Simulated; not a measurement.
## 3-layer 1T-ZrS2 (AA) in a perpendicular field: single point, field 0, start network

Plane-wave DFT, PBE-D3(BJ), built-in PAW.

A sawtooth potential applies the field, turning back in the middle of the vacuum. With the dipole correction the typed value is the field outside the slab. The induced dipole is small, so the SCF threshold is tight.

Contents of input.yaml:

```yaml
crystal:
  lattice:
    - [3.6393125008, 0.0, 0.0]
    - [-1.8196562504, 3.151737078, 0.0]
    - [0.0, 0.0, 32.3834526871]
  atoms:
    - { symbol: S, position: [0.6666666667, 0.3333333333, 0.2779197168] }
    - { symbol: Zr, position: [0.0, 0.0, 0.3230807365] }
    - { symbol: S, position: [0.3333333333, 0.6666666667, 0.3681475581] }
    - { symbol: S, position: [0.6666666667, 0.3333333333, 0.4549555507] }
    - { symbol: Zr, position: [0.0, 0.0, 0.5] }
    - { symbol: S, position: [0.3333333333, 0.6666666667, 0.5450444493] }
    - { symbol: S, position: [0.6666666667, 0.3333333333, 0.6318524419] }
    - { symbol: Zr, position: [0.0, 0.0, 0.6769192635] }
    - { symbol: S, position: [0.3333333333, 0.6666666667, 0.7220802832] }
kpoints:
  mp_grid: { grid: [18, 18, 1] }
  band_path:
    path: [[0, 0, 0], [0.5, 0, 0], [0.33333333, 0.33333333, 0], [0, 0, 0]]
    npoints: 16
hamiltonian:
  xc: pbe
  dispersion: d3bj
scf:
  occupations: { method: fermi_dirac, width: 0.02585 }
  convergence: { dr2_threshold: 1.0e-10 }
efield:
  axis: 3
  dipole_correction: true
  ramp_position: 0.97
  ramp_width: 0.06
  amplitude: 0
output:
  dos: { projected: true, e_range: [-6, 5] }
  write_potential: true
  write_density: true
  volumetric_format: npy
  elf: true
```

Launch:

```
dft run input.yaml --threads 4 --pin off --max-ram 8192MiB --backend cpu --events-out ev --progress --plain --runs-dir out
```

Q: Predict the electron's electrostatic potential energy less the Fermi level against z.

The 72 valence electrons fill 36 bands exactly, which allows a gap.

Valence density in the ca plane at fractional y = 0.000, with atoms of Zr within 0.2 Å of it. It is the smooth field of the valence electrons, not physical close to the nuclei.

Electrostatic potential energy in the ca plane at fractional y = 0.000, with atoms of Zr within 0.2 Å of it. With pseudopotentials it is smooth inside the atoms' cores, unlike the true potential.

Numbers from this step:

| Item | Value |
| --- | --- |
| gap on the k-mesh | 0.9734 eV |
| dipole along the normal | 2.10e-7 e·Å |
| gap along the path | 0.9734 eV |
| smallest direct gap along the path | 1.625 eV |
| ionisation energy, upper face | 6.373 eV |
| electron affinity, upper face | 5.400 eV |
| gap, the smaller of path and mesh | 0.9734 eV |

Running mean over a fixed 2.7 Å (it still follows the layers) of the planar mean; the ramp of the sawtooth is left out. The electron's electrostatic potential energy less the Fermi level by z:

| z (Å) | electron's electrostatic potential energy less the Fermi level (eV) |
| --- | --- |
| 4 | 5.88 |
| 5 | 5.88 |
| 6 | 5.85 |
| 7 | 5.24 |
| 8 | 1.61 |
| 9 | -3.69 |
| 10 | -8.32 |
| 11 | -8.25 |
| 12 | -3.28 |
| 13 | 0.549 |
| 14 | -0.110 |
| 15 | -5.61 |
| 16 | -8.57 |
| 17 | -7.61 |
| 18 | -1.63 |
| 19 | 0.722 |
| 20 | -1.08 |
| 21 | -7.15 |
| 22 | -8.57 |
| 23 | -6.25 |
| 24 | -0.0708 |
| 25 | 4.13 |
| 26 | 5.79 |
| 27 | 5.88 |
| 28 | 5.88 |
| 29 | 5.88 |

The density of states has structure finer than the step of the table below, so its rows give means over 0.25 eV, whole bins alone (the curve runs from -6 to 1.94 eV). Peaks (eV: height): -3.960: 11.6, -3.770: 21.9, -3.350: 13.3, -2.990: 27.6, -2.860: 27.4, -2.660: 19.7, -2.530: 16.5.

Density of states against energy, zero at the Fermi level of the run, which the smearing sets inside the gap; means over each step:

| energy (eV) | density of states (states/eV a cell) |
| --- | --- |
| -5.25 | 0 |
| -5.00 | 0.383 |
| -4.75 | 3.69 |
| -4.50 | 5.26 |
| -4.25 | 9.36 |
| -4.00 | 6.49 |
| -3.75 | 12.4 |
| -3.50 | 7.41 |
| -3.25 | 7.39 |
| -3.00 | 17.4 |
| -2.75 | 13.8 |
| -2.50 | 12.0 |
| -2.25 | 6.77 |
| -2.00 | 6.42 |
| -1.75 | 10.5 |
| -1.50 | 9.33 |
| -1.25 | 7.51 |
| -1.00 | 4.92 |
| -0.75 | 2.33 |
| -0.50 | 1.16 |
| -0.25 | 0 |
| 0.00 | 0 |
| 0.25 | 0 |
| 0.50 | 0.725 |
| 0.75 | 3.71 |
| 1.00 | 4.70 |
| 1.25 | 7.98 |
| 1.50 | 6.12 |
| 1.75 | 4.59 |

Projected DOS per atom over height of the atomic layer and energy from the Fermi level. Layers: S Zr S S Zr S S Zr S from below.

Ten even steps from '0' (0.00 states/eV) to '9' (1.93 states/eV), each cell a mean:
```
060060060
191191191
060060060
030030030
000000000
000000000
000000000
202202202
504404405
717616717
616616616
414525414
848848848
999888999
533545335
956434659
224535422
235545532
112222211
000000000
000000000
000000000
```
Columns: height of the atomic layer (Å) from 9 to 23.4 (not evenly spaced); rows upwards: energy from the Fermi level (eV) from -5.96 to 1.87.

Electronic bands along the path, in eV, zero at the Fermi level of the run, which the smearing sets inside the gap:

| point | band 33 | band 34 | band 35 | band 36 | band 37 | band 38 | band 39 | band 40 |
| --- | --- | --- | --- | --- | --- | --- | --- | --- |
| Γ | -0.55 | -0.55 | -0.49 | -0.49 | 1.13 | 1.13 | 1.16 | 1.16 |
| halfway | -1.31 | -1.27 | -1.04 | -0.77 | 0.91 | 0.94 | 0.97 | 2.31 |
| M | -1.62 | -1.47 | -1.35 | -1.28 | 0.48 | 0.57 | 0.62 | 2.93 |
| halfway | -2.19 | -1.94 | -1.76 | -1.58 | 1.17 | 1.28 | 1.38 | 2.82 |
| K | -2.27 | -2.27 | -2.13 | -1.90 | 1.87 | 1.93 | 1.97 | 2.49 |
| halfway | -2.06 | -1.15 | -1.06 | -1.01 | 1.46 | 1.54 | 1.62 | 1.75 |
| Γ | -0.55 | -0.55 | -0.49 | -0.49 | 1.13 | 1.13 | 1.16 | 1.16 |

ELF in the ca plane at fractional y = 0.000, with atoms of Zr within 0.2 Å of it.

Ten even steps from '0' (0.00) to '9' (0.79), each cell a mean:
```
00000000000000000000017958920000000002885981
00000000000000000013314899512310001321599841
00000000000000001357752233247741014775233325
00000000000000012579996212589972027998521268
00000000000000014689998423799983038999742489
00000000000000013689997423699973027999632379
00000000000000002468874211368862016887311247
00000000000000000134532576324531003542367633
00000000000000000001116989821110000111798961
00000000000000000000018826930000000002962782
```
Columns run along c (16.0 Å, from fractional 0.05 to 0.55 of the cell), rows up along a (3.6 Å). Atoms in or near the plane, at fractional coordinates: Zr at (0.32, 0.00), Zr at (0.50, 0.00).

Values in e/Å³, 6 rows by 16 columns, each cell a mean:
```
0.0 0.0 0.0 0.0 0.0 0.0 0.0 0.1 2.4 2.2 0.1 0.0 0.0 0.3 3.2 1.3
0.0 0.0 0.0 0.0 0.0 0.0 0.1 0.2 0.5 0.5 0.2 0.1 0.1 0.2 0.6 0.3
0.0 0.0 0.0 0.0 0.0 0.0 0.1 0.4 0.2 0.2 0.3 0.1 0.2 0.4 0.2 0.3
0.0 0.0 0.0 0.0 0.0 0.0 0.1 0.3 0.2 0.2 0.3 0.1 0.2 0.3 0.2 0.3
0.0 0.0 0.0 0.0 0.0 0.0 0.0 0.2 1.0 0.9 0.2 0.0 0.1 0.2 1.3 0.5
0.0 0.0 0.0 0.0 0.0 0.0 0.0 0.1 2.8 2.6 0.1 0.0 0.0 0.4 3.5 1.6
```
Columns run along c (16.0 Å, from fractional 0.05 to 0.55 of the cell), rows up along a (3.6 Å). Atoms in or near the plane, at fractional coordinates: Zr at (0.32, 0.00), Zr at (0.50, 0.00).

Values in eV, 6 rows by 16 columns, each cell a mean:
```
  7   7   7   7   7   7   7   1 -42 -39   1   6   6  -6 -52 -25
  7   7   7   7   7   7   6   3  -9  -8   3   6   6   1 -13  -4
  7   7   7   7   7   7   6   1   2   2   1   6   4   1   2   2
  7   7   7   7   7   7   6   2   0   0   2   6   5   1   0   1
  7   7   7   7   7   7   7   2 -19 -17   3   6   6  -1 -25  -9
  7   7   7   7   7   7   7   0 -47 -44   1   6   6  -8 -56 -30
```
Columns run along c (16.0 Å, from fractional 0.05 to 0.55 of the cell; values clipped at the 3rd and 97th percentile), rows up along a (3.6 Å). Atoms in or near the plane, at fractional coordinates: Zr at (0.32, 0.00), Zr at (0.50, 0.00).

Measured cost of this study's runs, whether or not they are used above (PBE-D3(BJ), ZrS2, 9 atoms, cutoff 420 eV), all on 4 threads of Intel Xeon Platinum 8488C (Sapphire Rapids), shared host:

| run | k-mesh | runs | wall time |
| --- | --- | --- | --- |
| cell relaxation | 12×12×1 | 1 | 76 s |
| SCF, bands and DOS | 18×18×1 | 1 | 24 s |
| SCF and bands | 18×18×1 | 10 | 23 to 28 s each |

[Logs are printed without paths, hosts, clocks, repeated set-up lines and the standing remarks that a program may print on its own settings, such as how far it seeks lower states.]

[Hosts, paths, dates, database ids (printed as entryN), source tags and the programs' standing remarks are cut or masked in the printed files.]

[Maps of the electrostatic potential energy from the program leave out the sawtooth potential of an applied field or a dipole correction, so their vacuum need not be flat; planar profiles and work functions include it.]
